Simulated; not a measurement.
**Ti2NCl2 MXene bilayer (AA) in a perpendicular field**

Aim: how the Ti2NCl2 MXene bilayer (AA) screens a field along its normal, and what the field does to its bands. A positive field points along +c.

Program: an electronic-structure code. Level of theory: plane-wave DFT, PBE-D3(BJ), built-in PAW. Results are calculated unless marked as measured.

### Step 1. The starting structure

The cell holds 10 atoms: 4 Cl, 4 Ti and 2 N. Its edges and angles: a = 3.029 Å, b = 3.029 Å, c = 32.801 Å, α = 90.0°, β = 90.0°, γ = 120.0°. Regions: layer 1: Ti2NCl2 MXene, 5 atoms (2 Cl, 2 Ti and 1 N); layer 2: Ti2NCl2 MXene, 5 atoms (2 Cl, 2 Ti and 1 N). Vacuum lies along c.

### Step 2. Relaxing the slab

The starting cell is a guess, so the in-plane lattice and the atoms are relaxed first, with the slab cut off from its images along the normal. The program lengthens the vector along the normal by itself, so c and the volume that it reports differ from the typed ones.

The input, input.yaml:

```yaml
crystal:
  lattice:
    - [3.02874, 0.0, 0.0]
    - [-1.51437, 2.6229657815, 0.0]
    - [0.0, 0.0, 32.801332466]
  atoms:
    - { symbol: Cl, position: [0.3333333333, 0.6666666667, 0.2743790975] }
    - { symbol: Ti, position: [0.6666666667, 0.3333333333, 0.3271291804] }
    - { symbol: "N", position: [0.0, 0.0, 0.3635624598] }
    - { symbol: Ti, position: [0.3333333333, 0.6666666667, 0.3999957393] }
    - { symbol: Cl, position: [0.6666666667, 0.3333333333, 0.4527458221] }
    - { symbol: Cl, position: [0.3333333333, 0.6666666667, 0.5472541779] }
    - { symbol: Ti, position: [0.6666666667, 0.3333333333, 0.6000042607] }
    - { symbol: "N", position: [0.0, 0.0, 0.6364375402] }
    - { symbol: Ti, position: [0.3333333333, 0.6666666667, 0.6728708196] }
    - { symbol: Cl, position: [0.6666666667, 0.3333333333, 0.7256209025] }
  periodic: [true, true, false]
kpoints:
  mp_grid: { grid: [12, 12, 1] }
hamiltonian:
  xc: pbe
  dispersion: d3bj
scf:
  occupations: { method: fermi_dirac, width: 0.05 }
  convergence: { dr2_threshold: 1.0e-09 }
relax:
  f_tol: 0.004
  max_steps: 90
  cell: {}
output:
  write_potential: true
  write_density: true
  volumetric_format: npy
```

Launch:

```sh
$ dft run input.yaml --threads 4 --pin off --max-ram 6144MiB --backend cpu --events-out ev --progress --plain --runs-dir out
```

Numbers of over 12 decimals in the logs are rounded to 6 here.

The program printed:

```text
Warning: crystal.periodic: the lattice vector that does not repeat stood 0.000° off the slab's normal, 32.801 Å along it as the deck builds it. The run solves the slab on a vector along the normal, 53.403 Å long, with every atom where it was (on the deck's vector they left 18.00 Å outside them, and the widest stretch free of ions among them is 3.10 Å). A fractional position that the run reports is one of the run's ce [...]
Warning: relax.cell: scf.convergence.dr2_threshold = 1e-9 eV is looser than the 1.62573580829e-10 eV advised for a relaxation that steers and ends on the stress (1e-10 eV for each atom of the cell: 10, times the square of relax.cell.stress_2d_tol = 0.05 N/m over 24.8 Å (the atoms' height at the walk's start and 5 Å past either face), 2.016e-2 GPa, over a crystal's default 0.05). What an SCF threshold leaves in a stress goes as its square root, and in the free energy as the threshold itself, and one threshold admits the most on a small cell: [figures from the program's tests cut] Set scf.convergence.dr2_threshold to 1.62573580829e-10 eV or tighter. [rest of the remark cut]
crystal.periodic: the lattice vector that does not repeat stood 0.000° off the slab's normal, 32.801 Å along it as the deck builds it. The run solves the slab on a vector along the normal, 53.403 Å long, with every atom where it was (on the deck's vector they left 18.00 Å outside them, and the widest stretch free of ions among them is 3.10 Å). A fractional position that the run reports is one of the run's cell, which [...]
Engine: dft, aarch64-unknown-linux-gnu
Pseudopotentials: kind: paw
Pseudopotential: Cl, paw, valence charge 7, recommended cutoff 420 eV (normal), Cl.paw
Pseudopotential: Ti, paw, valence charge 12, recommended cutoff 420 eV (normal), Ti.paw
Pseudopotential: N, paw, valence charge 5, recommended cutoff 420 eV (normal), N.paw
Functional definition: PBE
  parameter kappa = 0.804
  parameter beta = 0.066725
  exchange = pbe_x(kappa = kappa, mu = beta*pi^2/3)
  correlation = pbe_c(beta = beta)
Crystal: 10 atoms, lattice volume = 424.246 Å³
Basis set: ecut = 420 eV, 8183 PW (Γ), exchange–correlation on 48×48×720 points (8 copies of the dense FFT grid, shifted against one another)
Bands: 53, of which v1, the nominal top of the filled ones, is band 43 counted from 1 (42 counted from 0)
Symmetry: 12 space group operations
Space group: P-3m1 (ITA 164), of the structure as read, at distance tolerance 7.5e-5 Å
k-points: 19 of 144
Non-local potential: Cl, projectors of the file, l = 0: 2, l = 1: 2, l = 2: 2
Non-local potential: Ti, projectors of the file, l = 0: 3, l = 1: 2, l = 2: 3, l = 3: 1
Non-local potential: N, projectors of the file, l = 0: 2, l = 1: 2, l = 2: 1
PAW form: soft (Blöchl's): semilocal exchange-correlation on the pseudo side does not see the compensation charge
PAW one-centre angular grid: Cl, 110 points (default); XC on 64 Gauss nodes
PAW one-centre angular grid: Ti, 590 points (default); XC on 64 Gauss nodes
PAW one-centre angular grid: N, 110 points (default); XC on 64 Gauss nodes
Initial density: superposition of atomic densities (neutral atoms: chi_scale 0, normalization atom), corrected by the library's trained network
Initial wavefunctions: pseudopotential atomic-orbital guess
Functional: x = pbe(κ = 0.804, μ = 0.219515), c = pbe(β = 0.066725)
SCF iter   1: F=—  HF=-15103.526232 eV  |F-HF|=—  |Δ(HF+E_count)|=         —  Δρ=3.92e-3  dr2=4.84e-1  ethr=1.77e-3  ⟨swp⟩=11.3  Hψ=6063  notcnv=0  defer=3
preconditioner: auto → LDOS  [metal: Δε(μ)=0.021 eV  Ē_g=8.693 eV  σ=0.050 eV  W_gap=0.10  n_scr=34 (ndim 8)  ℏωp=13.2 eV  f_vac=0.661  D(μ)=3.61/eV (n_scr^D=20)  β→1.0]
SCF iter   2: F=—  HF=-15103.520088 eV  |F-HF|=—  |Δ(HF+E_count)|=   6.14e-3  Δρ=5.09e-3  dr2=3.40e-1  ethr=5.63e-4  ⟨swp⟩=4.1  Hψ=2247  notcnv=0  defer=11
SCF iter   3: F=—  HF=-15103.468202 eV  |F-HF|=—  |Δ(HF+E_count)|=   5.19e-2  Δρ=9.21e-4  dr2=1.11e-2  ethr=3.96e-4  ⟨swp⟩=2.4  Hψ=1691  notcnv=0  defer=11
SCF iter   4: F=—  HF=-15103.468676 eV  |F-HF|=—  |Δ(HF+E_count)|=   4.74e-4  Δρ=2.80e-4  dr2=4.08e-4  ethr=1.29e-5  ⟨swp⟩=3.3  Hψ=2229  notcnv=0  defer=11
SCF iter   5: F=—  HF=-15103.468703 eV  |F-HF|=—  |Δ(HF+E_count)|=   2.75e-5  Δρ=1.35e-4  dr2=7.79e-5  ethr=4.75e-7  ⟨swp⟩=3.3  Hψ=2274  notcnv=0  defer=11
SCF iter   6: F=—  HF=-15103.468672 eV  |F-HF|=—  |Δ(HF+E_count)|=   3.17e-5  Δρ=3.16e-5  dr2=4.18e-6  ethr=9.06e-8  ⟨swp⟩=3.1  Hψ=2023  notcnv=0  defer=11
SCF iter   7: F=—  HF=-15103.468740 eV  |F-HF|=—  |Δ(HF+E_count)|=   6.81e-5  Δρ=1.04e-5  dr2=3.93e-7  ethr=4.86e-9  ⟨swp⟩=3.1  Hψ=1950  notcnv=0  defer=11
SCF iter   8: F=—  HF=-15103.468740 eV  |F-HF|=—  |Δ(HF+E_count)|=   4.23e-7  Δρ=3.02e-6  dr2=4.23e-8  ethr=4.57e-10  ⟨swp⟩=3.1  Hψ=2263  notcnv=0  defer=11
SCF iter   9: F=—  HF=-15103.468740 eV  |F-HF|=—  |Δ(HF+E_count)|=   4.40e-8  Δρ=8.76e-7  dr2=1.96e-9  ethr=4.91e-11  ⟨swp⟩=3.4  Hψ=2219  notcnv=0  defer=11
SCF iter  10: F=-15103.468740 eV  HF=-15103.468740 eV  |F-HF|=6.22e-9  |Δ(HF+E_count)|=   2.03e-8  Δρ=2.80e-7  dr2=3.27e-10  ethr=1.16e-12  ⟨swp⟩=12.8  Hψ=8397  notcnv=0
SCF 1 converged in 10 iterations: F = -15103.468740 eV  dr2 = 3.27e-10
  greatest PAW one-centre occupation: 0.999 electrons in one spin orbital (limit 2), on the Ti atom at site 8 (counted from 0), in its partial waves of l = 0
relax step   1: F+E_penalty+E_count = -15103.46874035 eV  Δ(F+E_penalty+E_count) = +0.000e0 eV  max|allowed force component| = 1.711e0 eV/Å  Δτ_max = 0.0000 Å  P = +16.739 N/m  Ω = 424.246 Å³  fix = [c, alpha, beta]  reactions: c +0.000 N/m  (10 SCF iters, accepted)
Crystal: 10 atoms, lattice volume = 463.817 Å³
Basis set: ecut = 420 eV, 8987 PW (Γ), exchange–correlation on 48×48×720 points (8 copies of the dense FFT grid, shifted against one another)
Initial density: handed on by an earlier stage of this run
Initial wavefunctions: those handed on with the density
iter 1 solved again at ethr=2.57e-4 eV; its pass at ethr=3.10e-3 eV (dr2=2.21e-1 eV) is discarded
SCF iter   1: F=—  HF=-15104.481880 eV  |F-HF|=—  |Δ(HF+E_count)|=         —  Δρ=9.26e-3  dr2=2.27e-1  ethr=2.57e-4  ⟨swp⟩=3.6  Hψ=8201  notcnv=0  defer=1
preconditioner: auto → LDOS  [metal: Δε(μ)=0.036 eV  Ē_g=8.696 eV  σ=0.050 eV  W_gap=0.17  n_scr=34 (ndim 8)  ℏωp=12.7 eV  f_vac=0.674  D(μ)=4.37/eV (n_scr^D=22)  β→1.0]
SCF iter   2: F=—  HF=-15104.477404 eV  |F-HF|=—  |Δ(HF+E_count)|=   4.48e-3  Δρ=2.24e-3  dr2=3.46e-2  ethr=2.57e-4  ⟨swp⟩=4.4  Hψ=2435  notcnv=0
[...]
[... from here on, the SCF cycles and remarks between the steps are left out ...]
relax step   4: F+E_penalty+E_count = -15104.52996550 eV  Δ(F+E_penalty+E_count) = -1.279e-2 eV  max|allowed force component| = 8.714e-2 eV/Å  Δτ_max = 0.1290 Å  P = -0.449 N/m  Ω = 472.900 Å³  energy of the carried Pulay correction = -1.333e-2 eV  fix = [c, alpha, beta]  reactions: c -0.000 N/m  (10 SCF iters, accepted)
relax step   5: F+E_penalty+E_count = -15104.53092754 eV  Δ(F+E_penalty+E_count) = -9.620e-4 eV  max|allowed force component| = 4.481e-2 eV/Å  Δτ_max = 0.0293 Å  P = +0.090 N/m  Ω = 472.161 Å³  energy of the carried Pulay correction = -1.314e-2 eV  fix = [c, alpha, beta]  reactions: c +0.000 N/m  (9 SCF iters, accepted)
relax step   6: F+E_penalty+E_count = -15104.53117396 eV  Δ(F+E_penalty+E_count) = -2.464e-4 eV  max|allowed force component| = 2.672e-3 eV/Å  Δτ_max = 0.0082 Å  P = -0.001 N/m  Ω = 472.263 Å³  energy of the carried Pulay correction = -1.317e-2 eV  fix = [c, alpha, beta]  reactions: c -0.000 N/m  (7 SCF iters, accepted)
relax step   7: F+E_penalty+E_count = -15104.53118079 eV  Δ(F+E_penalty+E_count) = -6.827e-6 eV  max|allowed force component| = 1.614e-3 eV/Å  Δτ_max = 0.0040 Å  P = +0.002 N/m  Ω = 472.273 Å³  energy of the carried Pulay correction = -1.317e-2 eV  fix = [c, alpha, beta]  reactions: c +0.000 N/m  (7 SCF iters, accepted)
relax step   8: F+E_penalty+E_count = -15104.55677545 eV  Δ(F+E_penalty+E_count) = -2.559e-2 eV  max|allowed force component| = 1.889e-3 eV/Å  Δτ_max = 0.0000 Å  P = +0.538 N/m  Ω = 472.273 Å³  fix = [c, alpha, beta]  reactions: c +0.000 N/m  stress off target by 5.38e-1 N/m on what of the cell is left free  SCF on the basis re-selected at this cell (its energy is not comparable with the rows above)  (6 SCF iters)
relax step   9: F+E_penalty+E_count = -15104.55686517 eV  Δ(F+E_penalty+E_count) = -8.972e-5 eV  max|allowed force component| = 5.495e-3 eV/Å  Δτ_max = 0.0036 Å  P = +0.101 N/m  Ω = 473.191 Å³  energy of the carried Pulay correction = -2.408e-4 eV  fix = [c, alpha, beta]  reactions: c +0.000 N/m  (7 SCF iters, accepted)
relax step  10: F+E_penalty+E_count = -15104.55683300 eV  Δ(F+E_penalty+E_count) = +3.217e-5 eV  max|allowed force component| = 8.525e-5 eV/Å  Δτ_max = 0.0002 Å  P = -0.000 N/m  Ω = 473.354 Å³  energy of the carried Pulay correction = -2.840e-4 eV  fix = [c, alpha, beta]  reactions: c -0.000 N/m  (5 SCF iters, accepted)
iter 1 solved again at ethr=1.13e-7 eV; its pass at ethr=3.10e-3 eV (dr2=9.74e-5 eV) is discarded
SCF iter   1: F=—  HF=-15104.556739 eV  |F-HF|=—  |Δ(HF+E_count)|=         —  Δρ=2.48e-5  dr2=7.77e-8  ethr=1.13e-7  ⟨swp⟩=7.5  Hψ=10605  notcnv=0
SCF iter   2: F=—  HF=-15104.557088 eV  |F-HF|=—  |Δ(HF+E_count)|=   3.49e-4  Δρ=3.14e-6  dr2=4.44e-8  ethr=9.03e-11  ⟨swp⟩=5.9  Hψ=3655  notcnv=0
SCF iter   3: F=—  HF=-15104.557085 eV  |F-HF|=—  |Δ(HF+E_count)|=   3.09e-6  Δρ=1.69e-6  dr2=1.24e-8  ethr=5.17e-11  ⟨swp⟩=2.8  Hψ=1587  notcnv=0
SCF iter   4: F=-15104.557088 eV  HF=-15104.557088 eV  |F-HF|=4.45e-7  |Δ(HF+E_count)|=   2.65e-6  Δρ=3.62e-7  dr2=4.42e-10  ethr=1.16e-12  ⟨swp⟩=17.3  Hψ=10364  notcnv=0
SCF 11 converged in 4 iterations: F = -15104.557088 eV  dr2 = 4.42e-10
relax step  11: F+E_penalty+E_count = -15104.55708828 eV  Δ(F+E_penalty+E_count) = -2.553e-4 eV  max|allowed force component| = 9.704e-5 eV/Å  Δτ_max = 0.0000 Å  P = -0.001 N/m  Ω = 473.354 Å³  fix = [c, alpha, beta]  reactions: c -0.000 N/m  stress off target by 5.47e-4 N/m on what of the cell is left free  SCF on the basis re-selected at this cell (its energy is not comparable with the rows above)  (4 SCF iters)
basis re-selected at this cell: Δ(F+E_penalty+E_count) = -2.553e-4 eV, ΔP = -0.000 N/m vs the last step (what re-selecting the basis moved, of the pressure what is left beyond the Pulay correction that the steps carried, after the strain that the cell walked since its last selection, with what the two solves' SCF thresholds leave and, on support functions, any second-order correction that the steps lacked; it is no m [...]
WARN: The output density's exchange-correlation potential varies sharply where the density is thin. Do not read a vacuum level from v_tot or v_xc, or from such a field of the output density. On a cell that repeats whose density bears no net charge and no dipole along the vacuum's axis use v_es (v_loc + v_h of the components); under efield.dipole_correction with no amplitude use v_es + v_field, which holds any externa [...]
SCF converged after 4 iterations
Free energy (F): -15104.557088 eV
Harris-Foulkes:  -15104.557088 eV  (|F-HF|=4.45e-7)
Internal energy: -15104.523498 eV  (E = F + TS)
E sigma→0 (E₀):  -15104.540293 eV
Entropy (-TS):   -0.033590 eV (-3.359 meV/atom)
Fermi energy:    -4.262769 eV
--- Per-component energies (eV) ---
  E_band       = -2039.905931
  E_kinetic    = 2011.623076
  E_local      = -617302.240842  (includes V_loc(G=0)·N_el)
  E_nonlocal   = 235.392857
  E_hartree    = 307431.917998
  E_xc         = -946.691261
  E_vxc        = -1140.077965  (∫ρ·V_xc dr)
  E_paw        = -7081.791713  (= ΣΔE_a)
  E_vpaw       = -708.442606  (= ΣTr[D̂ρ^β])
  E_aug_tail   = 0.000948  (compensation charges beyond the density's cutoff)
  E_ewald      = 300550.714487
  E_disp       = -3.449048  (pairwise vdW)
  E_smearing   = -0.033590  (= −TS)
  E_closure    = 0.000000  (closes the sum)
  Σ components = -15104.557088   (vs F -15104.557088, Δ=0.00e0)
--- Forces (eV/Å), atoms counted from 1 ---
  atom   1  Cl     0.00000000    -0.00000000    -0.00001538
  atom   2  Ti    -0.00000000     0.00000000     0.00006614
  atom   3  N      0.00000000    -0.00000000     0.00006794
  atom   4  Ti    -0.00000000    -0.00000000    -0.00009704
  atom   5  Cl    -0.00000000     0.00000000    -0.00002288
  atom   6  Cl     0.00000000    -0.00000000     0.00002288
  atom   7  Ti    -0.00000000     0.00000000     0.00009704
  atom   8  N      0.00000000     0.00000000    -0.00006794
  atom   9  Ti     0.00000000    -0.00000000    -0.00006614
  atom  10  Cl    -0.00000000     0.00000000     0.00001538
  max |Σ_I F_I| component: 2.99e-17 eV/Å
--- 2D stress c σ (N/m, compression-positive) ---
       -0.000547       0.000000       0.000000
        0.000000      -0.000547      -0.000000
        0.000000      -0.000000      -0.000000
  P = ½ c Tr σ = -0.0005 N/m
--- Band table (eV; the first three rows and the last of 19) ---
  k-point 0: bands = [... 39 lower, -7.2000, -5.0200, -5.0200, -5.0188, -5.0188, -3.8712, -3.8520, -3.0652, ... 6 higher]
  k-point 1: bands = [... 39 lower, -7.3405, -5.1027, -5.0989, -4.8833, -4.8800, -3.8721, -3.8463, -3.2136, ... 6 higher]
  k-point 2: bands = [... 39 lower, -7.6390, -5.4175, -5.3940, -4.5572, -4.5511, -3.8748, -3.8320, -3.3152, ... 6 higher]
  k-point 18: bands = [... 39 lower, -8.8142, -4.3330, -4.3330, -4.3232, -4.3189, -4.3189, -4.2413, -2.4883, ... 6 higher]
  the weakly bound empty levels are not read free of the cell's end (no_gap_told)
--- Relaxed structure (9 steps of the walk, 9 accepted, 2 SCFs on fresh bases) ---
  F+E_penalty+E_count = -15104.55708828 eV   max|allowed force component| = 9.704e-5 eV/Å   (the final SCF, on the basis selected at the relaxed cell)
  cell:  # Å, volume = 473.3538 Å³
    - [3.199235, 0, 0]
    - [-1.599617, 2.770619, 0]
    - [0, 0, 53.402665]
  atoms:
    - { symbol: Cl, position: [0.333333, 0.666667, 0.177767] }
    - { symbol: Ti, position: [0.666667, 0.333333, 0.209216] }
    - { symbol: N, position: [0, 0, 0.228232] }
    - { symbol: Ti, position: [0.333333, 0.666667, 0.247283] }
    - { symbol: Cl, position: [0.666667, 0.333333, 0.278597] }
    - { symbol: Cl, position: [0.333333, 0.666667, 0.335629] }
    - { symbol: Ti, position: [0.666667, 0.333333, 0.366944] }
    - { symbol: N, position: [0, 0, 0.385994] }
    - { symbol: Ti, position: [0.333333, 0.666667, 0.405010] }
    - { symbol: Cl, position: [0.666667, 0.333333, 0.436460] }
```

Elapsed: 1.7 min, on 4 threads of Arm Neoverse V2, shared host; peak memory 1.2 GiB; 6.6 min of CPU time.

This run has no spin polarisation, although Ti can carry a moment.

Relaxation path:

| step | energy less that of the first step (eV) | largest force component (eV/Å) | volume (Å³) |
| --- | --- | --- | --- |
| 1 | 0.0000 | 1.7110 | 424.25 |
| 2 | -1.0016 | 0.3745 | 463.82 |
| 3 | -1.0484 | 0.2710 | 473.81 |
| 4 | -1.0612 | 0.0871 | 472.90 |
| 5 | -1.0622 | 0.0448 | 472.16 |
| 6 | -1.0624 | 0.0027 | 472.26 |
| 7 | -1.0624 | 0.0016 | 472.27 |
| 8* | -1.0880 | 0.0019 | 472.27 |
| 9 | -1.0881 | 0.0055 | 473.19 |
| 10 | -1.0881 | 0.0001 | 473.35 |
| 11* | -1.0883 | 0.0001 | 473.35 |

Relaxation steps marked * repeat the geometry before them on a plane-wave basis chosen anew for their cell, so energy and pressure can jump there.

Forces are held to the 12 operations that the run works with; a distortion that breaks them can't arise in this run.

| cell as run | before | after | change |
| --- | --- | --- | --- |
| a (Å) | 3.029 | 3.199 | +5.6 % |
| b (Å) | 3.029 | 3.199 | +5.6 % |

The atoms that moved most (Å, along periodic axes as changes of fractional coordinates times the final cell, across vacuum about the mean position):

| atom | dx | dy | dz | length |
| --- | --- | --- | --- | --- |
| Cl10 | 0.000 | 0.000 | -0.493 | 0.493 |
| Cl1 | 0.000 | 0.000 | 0.493 | 0.493 |
| Ti2 | 0.000 | 0.000 | 0.442 | 0.442 |
| Ti9 | 0.000 | 0.000 | -0.442 | 0.442 |
| N8 | 0.000 | 0.000 | -0.263 | 0.263 |
| N3 | 0.000 | 0.000 | 0.263 | 0.263 |
| Ti4 | 0.000 | 0.000 | 0.085 | 0.085 |
| Ti7 | 0.000 | 0.000 | -0.085 | 0.085 |

Numbers from this step:

* energy at zero smearing: -15104.5403 eV

The lattice constant a goes from 3.029 to 3.199 Å.

(Continued in part 2 of 3.)

[Logs are printed without paths, hosts, clocks, repeated set-up lines and the standing remarks that a program may print on its own settings, such as how far it seeks lower states.]

[Hosts, paths, dates, database ids (printed as entryN), source tags and the programs' standing remarks are cut or masked in the printed files.]

[Maps of the electrostatic potential energy from the program leave out the sawtooth potential of an applied field or a dipole correction, so their vacuum need not be flat; planar profiles and work functions include it.]
